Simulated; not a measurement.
# MoTe2 on MoS2: bands of a van der Waals stack, part 5 of 5

Wanted: the spectral function of MoTe2 on MoS2 in each sheet's zone. Spin–orbit coupling is left out of the bands unless a step names it.

DFT, r2SCAN, plane-wave PAW, default files, scalar-relativistic (the session's first sound run).

So far, gap on the k-mesh (eV): 1.01 in steps 2, 3 and 4.

## 5. With PBEsol

This step: DFT, PBEsol, plane-wave PAW, default files, scalar-relativistic.

The run is repeated with PBEsol on the same cell, to see how much the levels hang on the functional.

Contents of input.yaml:

```yaml
crystal:
  lattice:
    - [6.2432520603, 0.0, 0.0]
    - [-3.1216260302, 5.4068148865, 0.0]
    - [0.0, 0.0, 23.8111240139]
  atoms:
    - { symbol: Te, position: [0.3340205016, 0.3340454928, 0.714442009] }
    - { symbol: Te, position: [0.6659545072, -2.49912e-05, 0.714442009] }
    - { symbol: Te, position: [2.49912e-05, 0.6659794984, 0.714442009] }
    - { symbol: Mo, position: [0.0, 0.0, 0.6404401525] }
    - { symbol: Mo, position: [0.3333333333, 0.6666666667, 0.6398810567] }
    - { symbol: Mo, position: [0.6666666667, 0.3333333333, 0.6399112744] }
    - { symbol: Te, position: [0.3314832683, 0.3313625176, 0.5657158598] }
    - { symbol: Te, position: [0.6686374824, 0.0001207507, 0.5657158598] }
    - { symbol: Te, position: [-0.0001207507, 0.6685167317, 0.5657158598] }
    - { symbol: S, position: [0.0, 0.0, 0.4180113244] }
    - { symbol: S, position: [-5.21889e-05, 0.4986196351, 0.4175741951] }
    - { symbol: S, position: [0.498671824, 5.21889e-05, 0.4175741951] }
    - { symbol: S, position: [0.5013803649, 0.501328176, 0.4175741951] }
    - { symbol: Mo, position: [0.3332261266, 0.1672324962, 0.3517206901] }
    - { symbol: Mo, position: [0.3333333333, 0.6666666667, 0.3516345621] }
    - { symbol: Mo, position: [0.8327675038, 0.1659936304, 0.3517206901] }
    - { symbol: Mo, position: [0.8340063696, 0.6667738734, 0.3517206901] }
    - { symbol: S, position: [0.0, 0.0, 0.2858182536] }
    - { symbol: S, position: [-0.0001040685, 0.4994026675, 0.2857324261] }
    - { symbol: S, position: [0.499506736, 0.0001040685, 0.2857324261] }
    - { symbol: S, position: [0.5005973325, 0.500493264, 0.2857324261] }
kpoints:
  mp_grid: { grid: [6, 6, 1] }
scf:
  occupations: { method: fermi_dirac, width: 0.02 }
  n_extra_bands: 24
hamiltonian:
  xc: pbesol
  pseudopotentials: { kind: paw }
output:
  forces: true
  write_potential: true
  volumetric_format: []
  eigenstates:
    kpoints:
      - [0.0, 0.0, 0.0]
      - [-0.0625, 0.0, 0.0]
      - [-0.125, 0.0, 0.0]
      - [-0.1875, 0.0, 0.0]
      - [-0.25, 0.0, 0.0]
      - [-0.3125, 0.0, 0.0]
      # [... 29 more points ...]
      - [0.0, -0.125, 0.0]
      - [0.0, -0.0625, 0.0]
    e_range: [-6.0, 4.0]
    unfold:
      supercell_matrix: [[2, 1, 0], [-1, 1, 0], [0, 0, 1]]
      layers: { axis: 3, edges: [0.001752, 0.491867, 0.998421] }
efield:
  axis: 3
  dipole_correction: true
```

The run is started by

```sh
dft run input.yaml --threads 4 --pin off --max-ram 14336MiB --backend cpu --events-out ev --progress --plain --runs-dir out
```

Numbers of over 12 decimals in the logs are rounded to 6 here.

The log of the run:

```text
[...]
Crystal: 21 atoms, lattice volume = 803.771 Å³
Basis set: ecut = 420 eV, 15787 PW (Γ), exchange–correlation on 90×90×320 points (8 copies of the dense FFT grid, shifted against one another)
Bands: 145, of which v1, the nominal top of the filled ones, is band 121 counted from 1 (120 counted from 0)
Symmetry: 3 space group operations
[...]
k-points: 8 of 36 (time reversal used)
[...]
SCF iter   1: F=—  HF=-82784.246595 eV  |F-HF|=—  |Δ(HF+E_count)|=         —  Δρ=4.79e-3  dr2=4.15e-1  ethr=1.77e-3  p=0.151 e·Å  D=3.40e-2 V/Å  ΔV_dip=-0.81 eV  dr2_dipole=8.06e-2  V_vac-E_F(+/−)=4.48/5.29 eV  ⟨swp⟩=8.0  Hψ=4941  notcnv=0  defer=5
[...]
SCF iter  14: F=-82784.223345 eV  HF=-82784.223345 eV  |F-HF|=3.78e-10  |Δ(HF+E_count)|=   5.47e-9  Δρ=1.53e-6  dr2=3.42e-8  ethr=4.13e-11  p=0.026 e·Å  D=5.91e-3 V/Å  ΔV_dip=-0.14 eV  dr2_dipole=9.92e-10  V_vac-E_F(+/−)=4.58/4.72 eV  ⟨swp⟩=17.8  Hψ=9319  notcnv=0
SCF 1 converged in 14 iterations: F = -82784.223345 eV  dr2 = 3.42e-8
[...]
SCF converged after 14 iterations
Free energy (F): -82784.223345 eV
[...]
Internal energy: -82784.223345 eV  (E = F + TS)
E sigma→0 (E₀):  -82784.223345 eV
Fermi energy:    4.441345 eV
Dipole field:    D = 0.005892 V/Å  (p = 0.026170 e·Å, saw-weighted, corrected)
Work function:   Φ+ = 4.5791 eV   Φ− = 4.7194 eV
[...]
--- Forces (eV/Å), atoms counted from 1 ---
  atom   1  Te     0.00000178     0.00005663    -0.12756177
  atom   2  Te    -0.00004993    -0.00002677    -0.12756177
  atom   3  Te     0.00004815    -0.00002986    -0.12756177
  atom   4  Mo     0.00000000     0.00000000     0.03068208
  atom   5  Mo     0.00000000    -0.00000000     0.01173427
  atom   6  Mo     0.00000000    -0.00000000     0.01246435
  atom   7  Te     0.00485464     0.00724039     0.14970201
  atom   8  Te    -0.00869768     0.00058404     0.14970201
  atom   9  Te     0.00384304    -0.00782444     0.14970201
  atom  10  S     -0.00000000     0.00000000    -0.13321072
  atom  11  S     -0.00605486     0.01185043    -0.11420822
  atom  12  S      0.01329020    -0.00068156    -0.11420822
  atom  13  S     -0.00723535    -0.01116887    -0.11420822
  atom  14  Mo    -0.00223328     0.00639190    -0.01383232
  atom  15  Mo    -0.00000000     0.00000000    -0.00267381
  atom  16  Mo    -0.00441890    -0.00513002    -0.01383232
  atom  17  Mo     0.00665218    -0.00126187    -0.01383232
  atom  18  S     -0.00000000    -0.00000000     0.09371677
  atom  19  S     -0.00115378    -0.00007191     0.10167570
  atom  20  S      0.00051461     0.00103515     0.10167570
  atom  21  S      0.00063916    -0.00096324     0.10167570
  max |Σ_I F_I| component: 3.91e-5 eV/Å
--- Band table (eV; the first three rows and the last of 8) ---
  k-point 0: bands = [... 117 lower, 3.2047, 3.9172, 3.9671, 3.9671, 4.9111, 4.9187, 5.6983, 5.6983, ... 20 higher]
  k-point 1: bands = [... 117 lower, 3.4003, 3.7725, 3.8314, 3.8562, 5.1121, 5.1665, 5.6395, 5.6626, ... 20 higher]
  k-point 2: bands = [... 117 lower, 3.4681, 3.5380, 3.6085, 3.7059, 5.2974, 5.3126, 5.5076, 5.5176, ... 20 higher]
  k-point 7: bands = [... 117 lower, 3.1438, 3.1495, 3.1496, 3.2350, 5.0700, 5.0752, 5.0786, 5.1171, ... 20 higher]
```

The job ended after 3.8 min (4 threads of Arm Neoverse V2, shared host; peak memory 4.2 GiB).

Numbers from this step:

```
free energy                                                         : -82784.2233 eV
Fermi energy                                                        : 4.441 eV
gap on the k-mesh                                                   : 0.9440 eV
ionisation potential, upper face                                    : 5.053 eV
upper vacuum level less the lowest empty level (Kohn–Sham affinity) : 4.109 eV
ionisation potential, lower face                                    : 5.194 eV
```

A(k,E), total over k along the path and E. Zero: valence-band maximum.

Values in eV⁻¹, 12 rows by 16 columns, each cell a mean:
```
1.50 1.34 1.01 1.37 1.85 3.56 4.61 4.40 2.79 1.60 1.53 1.85 1.85 2.04 1.53 1.51
3.99 3.40 3.02 3.00 3.72 3.73 2.61 3.03 3.92 3.50 2.27 2.04 2.35 2.68 3.69 4.02
2.95 3.83 4.26 4.18 3.51 1.97 1.36 1.54 2.55 3.40 3.83 3.73 3.74 3.92 3.43 2.91
1.43 1.24 1.31 1.35 0.82 0.50 0.42 0.44 0.63 1.29 1.79 1.83 1.62 1.38 1.35 1.44
1.13 0.74 0.54 0.54 0.65 0.93 1.05 1.02 0.77 0.52 0.52 0.55 0.60 0.69 0.88 1.15
0.86 1.25 1.71 2.17 2.25 2.18 2.25 2.22 2.23 2.13 1.97 2.18 2.14 1.43 1.10 0.84
2.18 2.21 2.22 2.54 3.12 4.03 4.95 4.51 3.94 3.55 3.18 2.65 2.49 2.79 2.18 2.17
2.37 2.06 2.48 2.81 3.49 4.29 4.07 4.40 3.63 2.74 2.89 2.78 2.63 2.55 2.56 2.38
3.60 4.44 4.00 3.38 3.26 2.35 1.75 1.81 2.91 3.25 2.11 2.08 2.38 2.97 3.80 3.61
2.92 2.56 2.95 3.17 2.62 1.90 1.64 1.72 1.98 2.35 2.82 2.20 1.97 2.16 2.55 2.89
2.60 2.50 2.70 3.03 2.72 2.35 2.36 2.36 2.64 3.42 3.54 3.61 3.57 2.92 2.20 2.56
1.56 1.74 1.67 1.22 1.26 1.85 2.07 2.02 1.63 1.55 2.23 2.78 2.63 2.67 2.21 1.60
```
Columns: k along the path (Å⁻¹) from 0 to 2.75; rows upwards: E (eV) from -5.23 to 3.48.

Peaks of A(k,E) at the labelled points: for each region the eleven nearest the zero at most, each over 6 % of that point's highest, and the highest may be left out; weight and spread sum the levels within three half widths or 0.3 eV, so near peaks share levels. Peaks of the spectral function, the first 40 of 73 rows:

```
point  weight on  E (eV)  A (1/eV)  weight near the peak  rms spread of levels (eV)
    K      total   -4.95     2.004                  1.01                      0.012
    K      total   -4.27      3.42                 3.265                      0.281
    K      total   -3.67     2.826                 3.142                      0.353
    K      total   -2.73     4.253                 5.165                       0.37
    K      total   -2.15     2.512                 4.062                      0.466
    K      total   -1.55     3.495                 3.494                      0.305
    K      total   -0.01     1.942                 1.032                      0.009
    K      total    0.95     2.037                     1                      0.004
    K      total    2.19     5.291                 5.874                      0.263
    K      total    3.13     2.065                 1.018                      0.027
    K        top   -4.27     3.041                 2.966                      0.288
    K        top   -3.69     2.113                 1.976                      0.264
    K        top   -2.73     2.356                 2.019                      0.161
    K        top   -1.61     1.401                 0.978                      0.128
    K        top   -0.01     1.732                 0.996                      0.001
    K        top    0.95     1.763                 0.999                      0.004
    K        top    2.01     1.797                 1.942                      0.222
    K        top    2.45     1.832                 1.943                      0.223
    K     bottom   -4.97     1.645                 0.988                      0.012
    K     bottom   -3.89     0.745                 1.172                      0.274
    K     bottom   -3.29     1.924                 1.509                      0.186
    K     bottom   -2.69      1.92                 2.266                      0.341
    K     bottom   -2.15     1.976                 2.282                       0.41
    K     bottom   -1.47     2.234                 1.589                      0.108
    K     bottom    1.75     2.642                 2.987                      0.223
    K     bottom    2.21     3.712                 3.933                      0.269
    K     bottom    3.13     1.683                 0.901                      0.026
    Γ      total   -4.91     3.106                 1.986                       0.07
    Γ      total   -3.93     4.262                 2.484                      0.028
    Γ      total   -2.83     2.262                 1.522                      0.204
    Γ      total   -1.59     7.581                 6.014                      0.155
    Γ      total   -0.95     4.925                 4.246                      0.258
    Γ      total   -0.07     1.985                 0.936                      0.002
    Γ      total    2.21     2.905                 2.252                      0.234
    Γ      total    3.17     5.837                 4.964                      0.137
    Γ        top   -4.85     1.546                  0.95                      0.011
    Γ        top   -2.81      0.43                 0.147                      0.024
    Γ        top   -1.75     3.718                 2.583                       0.13
    Γ        top   -0.95     3.958                 3.004                      0.215
    Γ        top   -0.07     1.631                 0.841                      0.001
```

The planar mean, electrostatic potential oscillates, so the rows of the table below give means over windows of 1 Å about each position, cut where the curve ends. Its maxima inside the range that stand out by 2 % of the span (Å: eV): 7.4: -7.02, 9.2: -7.10, 11.6: 4.57, 13.4: 0.544, 17.0: 0.590. Its minima: 7.0: -8.93, 8.3: -19.8, 9.8: -8.97, 12.9: -2.66, 15.2: -13.4, 17.6: -2.72.

From the valence-band maximum. The planar mean, electrostatic potential by z; means over each step:

```
z (Å)  planar mean, electrostatic potential (eV)
    0                                       5.14
    1                                       5.18
    2                                       5.19
    3                                       5.19
    4                                       5.18
    5                                       4.93
    6                                     -0.207
    7                                      -8.20
    8                                      -14.5
    9                                      -11.5
   10                                      -7.71
   11                                       2.22
   12                                       3.57
   13                                      -1.13
   14                                      -2.99
   15                                      -10.7
   16                                      -6.42
   17                                     -0.995
   18                                      0.658
   19                                       4.71
   20                                       5.03
   21                                       5.05
   22                                       5.05
   23                                       5.08
```

Levels are drawn here with a half width of 0.2 eV, so heights of A(k,E) don't compare between steps with other widths.

The two runs compared:

```
                                                                quantity  this run  base run  difference
                                   ionisation potential, upper face (eV)    5.0532    5.1209     -0.0677
upper vacuum level less the lowest empty level (Kohn–Sham affinity) (eV)    4.1092    4.1064     0.00280
                                                  gap on the k-mesh (eV)   0.94401    1.0145     -0.0705
```

The two runs differ clearly in the gap on the k-mesh: 0.944 eV against 1.01 eV.

## 6. What came out

```
least gap of the main run, on its meshes and path            : 1.01 eV
ionisation potential, upper and lower face                   : 5.12 and 5.23 eV
strongest listed peak within 13 eV of the zero, at 1486.7 eV : 1.5 eV binding, mostly Mo 4d
strongest listed peak within 13 eV of the zero, at 21.2 eV   : 1.5 eV binding, mostly Mo 4d
Mo 4d centre of the filled part                              : -3.65 eV (5.3 states an atom)
```

In words: MoTe2 on MoS2 has a gap of 1.01 eV. At 21.2 eV the valence spectrum has its highest listed peaks within 10.8 eV at 0.6 eV (Mo 4d), 1.5 eV (Mo 4d), 2.6 eV (Mo 4d), 3.4 eV (mixed, Mo 4d leading) and 4.4 eV (mixed, Mo 4d leading). At 1486.7 eV the valence spectrum has its highest listed peaks within 13 eV at 0.6 eV (Mo 4d), 1.5 eV (Mo 4d), 2.7 eV (mixed, Mo 4d leading), 3.4 eV (mixed, Te 5p leading) and 4.4 eV (mixed, Te 5p leading). The shell named is the one with most of the intensity, cross sections included, not always the one with most states there. In the main run, from 1486.7 eV towards hard X-rays the Te 5s share grows by 18 points, as its cross section falls more slowly with photon energy than those of the shells it gains on. With unfolded onto the lower sheet's zone, the ionisation potential stays within 0.02 eV. With PBEsol, the ionisation potential moves from 5.12 to 5.05 eV. Spin–orbit coupling is left out, which matters for the heavy atoms here. Semilocal Kohn–Sham gaps are too small. Each sheet is strained by 1.24 % to share the cell, which shifts its band edges from those of the free sheet. Unfolded onto one sheet's zone, the other sheet's bands appear as copies of varying weight, since they don't share its period.

[Logs are printed without paths, hosts, clocks, repeated set-up lines and the standing remarks that a program may print on its own settings, such as how far it seeks lower states.]

[Hosts, paths, dates, database ids (printed as entryN), source tags and the programs' standing remarks are cut or masked in the printed files.]

[Maps of the electrostatic potential energy from the program leave out the sawtooth potential of an applied field or a dipole correction, so their vacuum need not be flat; work functions include it.]
